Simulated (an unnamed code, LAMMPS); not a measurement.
# Ionic liquid ethylammonium Br- at 410 K (144 atoms): cheaper and dearer calculations compared, part 3 of 4

One fixed geometry of ionic liquid ethylammonium Br- at 410 K (144 atoms) is solved on a ladder of settings. A setting counts as converged where the r.m.s. difference of forces stays under 1 % of the r.m.s. force.

unnamed code; Kohn-Sham DFT, PBE+D3(BJ), PAW (set soft_2), plane waves.

The cell: 24 C, 12 N, 96 H and 12 Br. The network of contacts between molecules at the start is that of the classical potential that made the cell. The density was typed from a rule of thumb and may lie off the real one at this temperature. Only the Γ point is sampled in the main run, in a cell whose shortest periodic width is 12 Å.

So far. Step 9 (Support functions high): Forces differ from the reference by 6.6 meV/Å r.m.s., 0.60 % of their size, within a tolerance of 1 %; the energy by -3.4 meV/atom and the pressure by -0.039 GPa. It took 3.8 min and 17 cycles; the reference's time can't be set against it, since the two runs asked for unlike analyses. Step 10 (Functional r2SCAN+D3(BJ) (500 eV)): Forces differ from the reference by 154 meV/Å r.m.s., 14 % of their size; the pressure by -1.2 GPa and the gap by +0.49 eV.

## Step 11: Functional HSE06+D3(BJ)

HSE06 mixes in a quarter of exact exchange at short range, which counters self-interaction, at a higher cost. Besides, the parameters of the dispersion term change with the functional.

This step: Kohn-Sham DFT, HSE06+D3(BJ), PAW (set soft_2), plane waves (unnamed code).

The input, input.yaml:

```yaml
crystal:
  lattice:
    - [11.65456, 0.0, 0.0]
    - [0.0, 11.65456, 0.0]
    - [0.0, 0.0, 11.65456]
  atoms:
    [... the 144 atom lines of step 3 ...]
kpoints:
  mp_grid: { grid: [1, 1, 1] }
hamiltonian:
  xc: hse06
  dispersion: d3bj
scf:
  occupations: { method: fixed }
output:
  forces: true
  stress: true
  populations: true
  dos:
    method: { smearing: { sigma: 0.1 } }
    de: 0.1
    projected: { site_lists: { Br: [Br], C: [C], H: [H], "N": ["N"] } }
  eigenvalues: true
```

The run is started by

```
dft run input.yaml --threads 4 --pin off --max-ram 15872MiB --backend cpu --events-out ev --progress --plain --runs-dir out
```

Numbers of over 12 decimals in the logs are rounded to 6 here.

The program printed:

```text
Warning: output.stress: scf.convergence.dr2_threshold = 1e-7 eV (the SCF's general default) is looser than the 1.6e-9 eV advised for a printed stress (1e-10 eV for each atom of the cell: 144, of which 16 are counted). What an SCF threshold leaves in a stress goes as its square root, and in the free energy as the threshold itself, and one threshold admits the most on a small cell: [...]
Warning: output.stress: scf.exx.energy_threshold = 1e-6 eV is looser than the 1.6e-7 eV advised for a stress under a hybrid functional (1e-8 eV for each atom of the cell: 144, of which 16 are counted). Every SCF of the exchange loop can meet its threshold on dr2 while the loop round them stops early: [...]
exact exchange: scf.exx.singularity resolves to wigner_seitz, which cuts the screened interaction at the faces of the exchange supercell's Wigner-Seitz cell, so that each pair interacts once, at the shortest of its separations (the periodic images that this leaves out come, [...]
[...]
davidson cushion auto → on  (no smearing: the cushion is to keep the highest requested band from converging to the state above it; pin scf.eigensolver.cushion to override)
Crystal: 144 atoms, lattice volume = 1583.025 Å³
Basis set: ecut = 420 eV, 31103 PW (Γ), exchange–correlation on 160×160×160 points (8 copies of the dense FFT grid, shifted against one another)
Bands: 312, of which v1, the nominal top of the filled ones, is band 168 counted from 1 (167 counted from 0)
Symmetry: 1 space group operations
[...]
k-points: 1
[...]
SCF iter   1: F=—  HF=-45596.104538 eV  |F-HF|=—  |Δ(HF+E_count)|=         —  Δρ=3.49e-3  dr2=3.92e-1  ethr=1.77e-3  ⟨swp⟩=9.0  Hψ=1751  notcnv=0
[...]
SCF iter   4: F=-45595.979763 eV  HF=-45595.979748 eV  |F-HF|=1.47e-5  |Δ(HF+E_count)|=   1.22e-3  Δρ=2.89e-4  dr2=1.23e-3  ethr=2.21e-6  ⟨swp⟩=4.0  Hψ=863  notcnv=0
SCF 1 stopped early in 4 iterations: F = -45595.979763 eV  dr2 = 1.23e-3
[...]
Exchange kernel: α = 0.2500, screened, ω = 0.2079 Å⁻¹, Wigner–Seitz truncation, v(0) = 969.6308 eV·Å³, q-mesh 1×1×1, nearest image of the exchange supercell L = 11.65 Å, pair-density grid 60×60×60, without the augmentation charges, whose exchange is taken in its separable form (sized by the pseudopotential files, 80×80×80 at the most)
Frozen-core exchange: fock
SCF iter   1: F=—  HF=-45623.279313 eV  |F-HF|=—  |Δ(HF+E_count)|=         —  Δρ=4.54e-3  dr2=2.14e-1  ethr=3.65e-6  ⟨swp⟩=9.0  Hψ=1744  notcnv=0
[...]
SCF iter   5: F=—  HF=-45623.270233 eV  |F-HF|=—  |Δ(HF+E_count)|=   5.08e-4  Δρ=7.20e-5  dr2=1.08e-4  ethr=1.04e-7  ⟨swp⟩=6.0  Hψ=929  notcnv=0
SCF iter   6: F=-45623.270200 eV  HF=-45623.270204 eV  |F-HF|=3.37e-6  |Δ(HF+E_count)|=   2.91e-5  Δρ=2.09e-5  dr2=1.56e-5  ethr=2.93e-8  ⟨swp⟩=3.0  Hψ=859  notcnv=0
SCF 2 stopped early in 6 iterations: F = -45623.270200 eV  dr2 = 1.56e-5
  Residual-converged pass: ⟨swp⟩=4.0  Hψ=773  notcnv=0  max |occ|·‖R‖ = 5.6e-6 eV (tolerance 6.7e-6 eV)  dr2=1.57e-5  dr2_onsite=1.86e-7  max |Δocc| = 0.0e0
hybrid outer 1: dexx = +7.215e-2 eV, tail = 7.18e-5 eV
[...]
Frozen-core exchange: fock
SCF iter   1: F=—  HF=-45623.270939 eV  |F-HF|=—  |Δ(HF+E_count)|=         —  Δρ=1.67e-5  dr2=3.26e-6  ethr=1.07e-7  ⟨swp⟩=7.0  Hψ=879  notcnv=0
[...]
SCF iter   4: F=-45623.270939 eV  HF=-45623.270939 eV  |F-HF|=3.70e-9  |Δ(HF+E_count)|=   3.10e-8  Δρ=7.78e-7  dr2=6.40e-9  ethr=4.48e-11  ⟨swp⟩=4.0  Hψ=879  notcnv=0
SCF 3 converged in 4 iterations: F = -45623.270939 eV  dr2 = 6.40e-9
[...]
hybrid outer 2: dexx = +9.541e-7 eV, tail = 2.05e-8 eV, Δε = 1.82e-3 eV (about 3.12e-5 eV left of the loop's levels), ΔF = 2.23e-3 eV/Å (tail 3.55e-4)
hybrid SCF converged: 2 outer / 10 inner (+4 warm-up), last move |dexx| = 9.54e-7 eV, tail = 2.05e-8 eV
[...]
Free energy (F): -45623.270939 eV
Frozen-core exchange: fock
[...]
Internal energy: -45623.270939 eV  (E = F + TS)
E sigma→0 (E₀):  -45623.270939 eV
Fermi energy:    -0.676038 eV
[...]
Σ components = -45623.270939   (vs F -45623.270939, Δ=0.00e0)
--- Forces (eV/Å), atoms counted from 1 ---
  atom   1  C     -0.66719109     0.11137890    -0.03081816
  atom   2  C      0.00898647     0.42421582    -0.24614923
  atom   3  N     -0.86717970    -0.31460038    -0.60817351
  atom   4  H      0.09178329     0.11137617     0.33679410
[...]
atom 144  Br    -0.13795842    -0.00613775     0.03711172
  max |Σ_I F_I| component: 1.65e-4 eV/Å
--- Stress (GPa, compression-positive) ---
        0.825621      -0.679834      -0.209550
       -0.679833       0.952978      -0.618097
       -0.209550      -0.618097       0.002730
  P = ⅓ Tr σ = 0.5938 GPa (5.938 kbar)
--- Band table (eV) ---
[...]
--- Löwdin populations: 144 sites ---
  site symbol       q [e]
     0      C      4.4567
     1      C      4.1207
     2      N      5.3488
[...]
143     Br      7.7177
  spilling = 0.012549 (of n_electrons = 336.000000)
```

Wall time 4 min (4 threads of Arm Neoverse V1, shared host); peak memory 4 GiB; 15 min of CPU time.

The program notes that the exchange threshold is loose for the stress and the SCF threshold is loose for the stress.

Forces differ from the reference by 164 meV/Å r.m.s., 15 % of their size; the pressure by -1.5 GPa and the gap by +1.2 eV. It took 4 min and 14 cycles; the reference's time can't be set against it, since the two runs asked for unlike analyses.

Numbers from this run:

| Quantity | Value |
| --- | --- |
| free energy | -45623.2709 eV |
| free energy per atom | -316.8283 eV/atom |
| SCF cycles | 14 |
| pressure | 0.5938 GPa |
| r.m.s. force component | 1.097 eV/Å |
| longest force | 5.975 eV/Å |
| Fermi energy | -0.676 eV |
| gap (highest filled to lowest empty level) | 4.789 eV |
| spilling of the projection | 0.01255 |

Length of the force by element:

```csv
element,coordination,atoms,mean length of the force (eV/Å),spread,least,most
Br,all,12,0.206,0.100,0.0872,0.451
C,all,24,2.52,1.18,0.490,4.92
H,all,96,1.34,0.681,0.154,3.42
N,all,12,2.75,1.45,0.744,5.97
```

Löwdin charges by element (they lack the spilled electrons, 0.029 e an atom on average):

```csv
element,coordination,atoms,mean charge (e),spread,least,most
Br,all,12,-0.737,0.0219,-0.770,-0.700
C,all,24,-0.297,0.160,-0.493,-0.101
H,all,96,0.253,0.0741,0.144,0.373
N,all,12,-0.341,0.0126,-0.361,-0.319
```

Density of states as counts of states in windows of 1 eV (from the Fermi level), total and the larger projections:

```csv
from (eV),to (eV),total,C p,H s,Br p,N p,C s,Br s
-18,-17,0.0,0.0,0.0,0.0,0.0,0.0,0.0
-17,-16,1.4,0.1,0.4,0.0,0.1,0.7,0.0
-16,-15,20.1,1.4,5.3,0.0,2.0,10.1,0.0
-15,-14,5.4,0.2,0.8,0.0,0.2,1.3,2.8
-14,-13,20.8,0.1,0.7,0.0,0.2,0.1,19.5
-13,-12,13.3,2.0,3.7,0.0,2.7,4.0,0.5
-12,-11,10.9,1.7,3.2,0.0,2.2,3.4,0.2
-11,-10,17.8,2.3,4.4,0.0,10.2,0.2,0.2
-10,-9,26.1,3.6,6.5,0.1,14.6,0.5,0.2
-9,-8,9.7,2.9,2.2,0.0,4.0,0.2,0.1
-8,-7,17.4,7.3,3.7,0.0,5.4,0.6,0.0
-7,-6,22.2,11.7,7.1,0.1,2.9,0.1,0.0
-6,-5,15.9,9.6,4.7,0.1,1.1,0.1,0.0
-5,-4,39.1,23.1,13.0,0.3,2.0,0.1,0.0
-4,-3,19.2,10.1,8.2,0.2,0.5,0.0,0.0
-3,-2,0.6,0.3,0.3,0.0,0.0,0.0,0.0
-2,-1,18.4,0.2,0.4,17.3,0.3,0.0,0.0
-1,0,52.1,0.5,0.7,49.7,0.6,0.1,0.0
0,1,1.4,0.0,0.0,1.4,0.0,0.0,0.0
1,4,0.0,0.0,0.0,0.0,0.0,0.0,0.0
4,5,2.0,0.1,1.0,0.0,0.0,0.2,0.0
```

With fixed occupations the program's Fermi level is the highest filled level; weight inside the gap is the broadening of levels at its edges.

Between -23 and -18 eV lie 24 more states.

The levels nearest the highest filled one (over half full), pooled over k-points and spins:

```csv
level less the highest filled one (eV),occupation
-0.340,2
-0.293,2
-0.269,2
-0.231,2
-0.194,2
0,2
4.79,0
5.63,0
5.72,0
5.77,0
5.96,0
6.00,0
```

## Step 12: Other settings

LDA has no gradient correction and tends to overbind. Changed here: accuracy = "high", hamiltonian.xc = "lda" and scf.initial_density.chi_scale = 0.1.

This step: Kohn-Sham DFT, LDA+D3(BJ), PAW (set soft_2), plane waves (unnamed code).

Changes to input.yaml since step 11:

```diff
@@ -10,3 +10,3 @@
 hamiltonian:
-  xc: hse06
+  xc: lda
   dispersion: d3bj
@@ -14,2 +14,3 @@
   occupations: { method: fixed }
+  initial_density: { chi_scale: 0.1 }
 output:
@@ -23 +24,2 @@
   eigenvalues: true
+accuracy: high
```

The program printed:

```text
[...]
Crystal: 144 atoms, lattice volume = 1583.025 Å³
Basis set: ecut = 420 eV, 31103 PW (Γ)
Bands: 312, of which v1, the nominal top of the filled ones, is band 168 counted from 1 (167 counted from 0)
Symmetry: 1 space group operations
[...]
k-points: 1
[...]
SCF iter   1: F=—  HF=-44246.915802 eV  |F-HF|=—  |Δ(HF+E_count)|=         —  Δρ=9.96e-2  dr2=1.71e2  ethr=3.10e-3  ⟨swp⟩=5.0  Hψ=1126  notcnv=0  defer=137
[...]
SCF iter  11: F=-44185.752824 eV  HF=-44185.752824 eV  |F-HF|=4.55e-9  |Δ(HF+E_count)|=   5.74e-8  Δρ=9.42e-7  dr2=1.60e-8  ethr=2.98e-11  ⟨swp⟩=4.0  Hψ=731  notcnv=0
SCF iter  12: F=-44185.752824 eV  HF=-44185.752824 eV  |F-HF|=9.31e-10  |Δ(HF+E_count)|=   8.75e-9  Δρ=2.57e-7  dr2=1.37e-9  ethr=1.00e-12  ⟨swp⟩=4.0  Hψ=906  notcnv=0
SCF 1 converged in 12 iterations: F = -44185.752824 eV  dr2 = 1.37e-9
[...]
SCF converged after 12 iterations
Free energy (F): -44185.752824 eV
[...]
Internal energy: -44185.752824 eV  (E = F + TS)
E sigma→0 (E₀):  -44185.752824 eV
Fermi energy:    -0.179232 eV
[...]
Σ components = -44185.752824   (vs F -44185.752824, Δ=0.00e0)
--- Forces (eV/Å), atoms counted from 1 ---
  atom   1  C     -1.00251932     0.49110088     0.12007070
  atom   2  C      0.63995758     0.45434150    -0.42420599
  atom   3  N     -1.31266632    -0.83000699    -0.34468592
  atom   4  H     -0.11913268    -0.25802555     0.18536065
[...]
atom 144  Br    -0.08054559    -0.10084319    -0.02066974
  max |Σ_I F_I| component: 3.75e-5 eV/Å
--- Stress (GPa, compression-positive) ---
        0.374603      -0.663383      -0.026968
       -0.663383       0.512248      -0.629203
       -0.026968      -0.629203       0.013318
  P = ⅓ Tr σ = 0.3001 GPa (3.001 kbar)
--- Band table (eV) ---
[...]
--- Löwdin populations: 144 sites ---
  site symbol       q [e]
     0      C      4.4970
     1      C      4.1576
     2      N      5.3564
[...]
143     Br      7.6723
  spilling = 0.010883 (of n_electrons = 336.000000)
```

It took 22 s on 4 threads; peak memory 1.7 GiB; 85 s of CPU time.

Forces differ from the reference by 242 meV/Å r.m.s., 22 % of their size; the pressure by -1.8 GPa and the gap by -0.23 eV.

## Step 13: The ladder side by side

Differences are against the plane-wave reference (Kohn-Sham DFT, PBE+D3(BJ), PAW (set soft_2), plane waves), whose r.m.s. force component is 1.08 eV/Å. Energies are set beside the reference only for runs with its functional, potentials and electron count. The program adds a Pulay correction for the finite basis to its stress, so pressure follows the cutoff otherwise than in a code without one. Times are for 4 threads of Arm Neoverse V1, shared host. The reference's time includes ELF and grids, which some other runs skip.

```csv
run,"Δ force, r.m.s. (meV/Å)",share of r.m.s. force (%),Δ energy (meV/atom),Δ pressure (GPa),Δ gap (eV),cycles,time,host memory (GiB)
reference,-,-,-,-,-,9,19 s,1.7
support functions low,6.98,0.644,-3.33,-0.0303,-5.0e-4,11,78 s,2.1
JTH PAW set (1320 eV),8.90,0.821,-,-0.0253,0.0013,11,2.8 min,13
cutoff 600 eV,5.56,0.512,-2.74,-0.0307,-2.0e-4,9,29 s,2.7
k-mesh 2×2×2,3.12,0.287,0.0524,-8.0e-4,-0.0052,9,2.7 min,9.5
dispersion D4,6.30,0.581,-,0.126,0,9,21 s,1.7
support functions high,6.56,0.605,-3.37,-0.039,-4.0e-4,17,3.8 min,4.5
functional r2SCAN+D3(BJ) (500 eV),154,14.2,-,-1.23,0.488,9,56 s,4.1
functional HSE06+D3(BJ),164,15.2,-,-1.50,1.17,14,4 min,4.0
"accuracy = "high", hamiltonian.xc = "lda" and scf.initial_density.chi_scale = 0.1",242,22.4,-,-1.79,-0.232,12,22 s,1.7
```

## Step 14: The reference in detail

With the settings judged, the reference run is read for its physics.

Length of the force by element:

```csv
element,coordination,atoms,mean length of the force (eV/Å),spread,least,most
Br,all,12,0.206,0.101,0.0855,0.455
C,all,24,2.45,1.14,0.382,4.78
H,all,96,1.34,0.752,0.229,3.81
N,all,12,2.61,1.36,0.730,5.68
```

Löwdin charges by element (they lack the spilled electrons, 0.028 e an atom on average):

```csv
element,coordination,atoms,mean charge (e),spread,least,most
Br,all,12,-0.707,0.023,-0.741,-0.668
C,all,24,-0.306,0.158,-0.501,-0.112
H,all,96,0.249,0.0698,0.147,0.365
N,all,12,-0.333,0.0124,-0.354,-0.311
```

Density of states as counts of states in windows of 1 eV (from the Fermi level), total and the larger projections:

```csv
from (eV),to (eV),total,H s,C p,Br p,N p,C s,Br s
-18,-15,0.0,0.0,0.0,0.0,0.0,0.0,0.0
-15,-14,15.6,4.1,1.1,0.0,1.7,7.7,0.0
-14,-13,10.9,2.3,0.6,0.0,0.8,4.3,2.4
-13,-12,21.3,0.7,0.1,0.0,0.2,0.1,20.0
-12,-11,13.0,3.6,2.0,0.0,2.8,3.8,0.5
-11,-10,11.3,3.2,1.7,0.0,2.5,3.4,0.2
-10,-9,25.8,6.5,3.3,0.1,14.8,0.3,0.2
-9,-8,22.2,5.5,3.4,0.1,12.1,0.5,0.2
-8,-7,14.8,3.3,6.1,0.0,4.5,0.6,0.0
-7,-6,18.0,4.7,8.6,0.0,4.0,0.3,0.0
-6,-5,21.2,6.8,12.0,0.1,1.9,0.1,0.0
-5,-4,36.7,11.5,22.2,0.3,2.1,0.2,0.0
-4,-3,25.6,10.5,13.8,0.3,0.7,0.1,0.0
-3,-2,3.6,1.7,1.8,0.1,0.0,0.0,0.0
-2,-1,16.4,0.4,0.2,15.2,0.3,0.0,0.0
-1,0,54.1,0.8,0.6,51.2,0.7,0.1,0.0
0,1,1.6,0.0,0.0,1.5,0.0,0.0,0.0
1,3,0.0,0.0,0.0,0.0,0.0,0.0,0.0
3,4,2.0,1.0,0.2,0.0,0.0,0.2,0.0
4,5,12.2,5.6,1.0,0.3,0.5,0.9,0.1
```

With fixed occupations the program's Fermi level is the highest filled level; weight inside the gap is the broadening of levels at its edges.

Between -21 and -18 eV lie 24 more states.

The levels nearest the highest filled one (over half full), pooled over k-points and spins:

```csv
level less the highest filled one (eV),occupation
-0.309,2
-0.268,2
-0.257,2
-0.225,2
-0.169,2
0,2
3.61,0
4.40,0
4.51,0
4.57,0
4.76,0
4.78,0
```

ELF in the bc plane at fractional x = 0.146, with atoms of H and C and N and Br within 0.2 Å of it. It is the smooth field of the valence electrons, not physical close to the nuclei.

Ten even steps from '0' (0.02 × 1e-1) to '9' (9.96 × 1e-1), each cell a mean:
```
047888887410134432100001355699950
046888886201467776300000134444410
014577753003688887400355543110000
000123210003688887301475564100000
000000000001477775202674376200000
100000001110123332004887798300122
531000012210000000002553565114676
863000135532236763000000000157888
875101344257679997100000000378888
874016887478537875100000000378888
863029999666545531001476300157888
531028997225898520003899731014676
100002442016999610003799766510121
000000000002675100001477667620000
851000111000000001001699742100157
993004886200012455420489610000389
983017998400147888863123102420289
764104786300378866887310003410146
998302565200478500487520001100137
999401576200478732687510000000038
874101122000257888886201564100015
111245543100024667652017998421000
014788886410000112210049999667620
047888887510000000000026887699960
```
Columns run along b (11.7 Å), rows up along c (11.7 Å). Atoms in or near the plane, at fractional coordinates: H at (0.99, 0.33), H at (0.03, 0.18), H at (0.21, 0.30), C at (0.40, 0.58), C at (0.28, 0.62), H at (0.20, 0.55), H at (0.69, 0.50), H at (0.69, 0.37), N at (0.72, 0.82), H at (0.75, 0.06), H at (0.89, 0.00), Br at (0.51, 0.21).

(Continued in part 4 of 4.)

[Logs are printed without paths, hosts, clocks, repeated set-up lines and the standing remarks that a program may print on its own settings, such as how far it seeks lower states.]

[Hosts, paths, dates, database ids (printed as entryN), source tags and the programs' standing remarks are cut or masked in the printed files.]
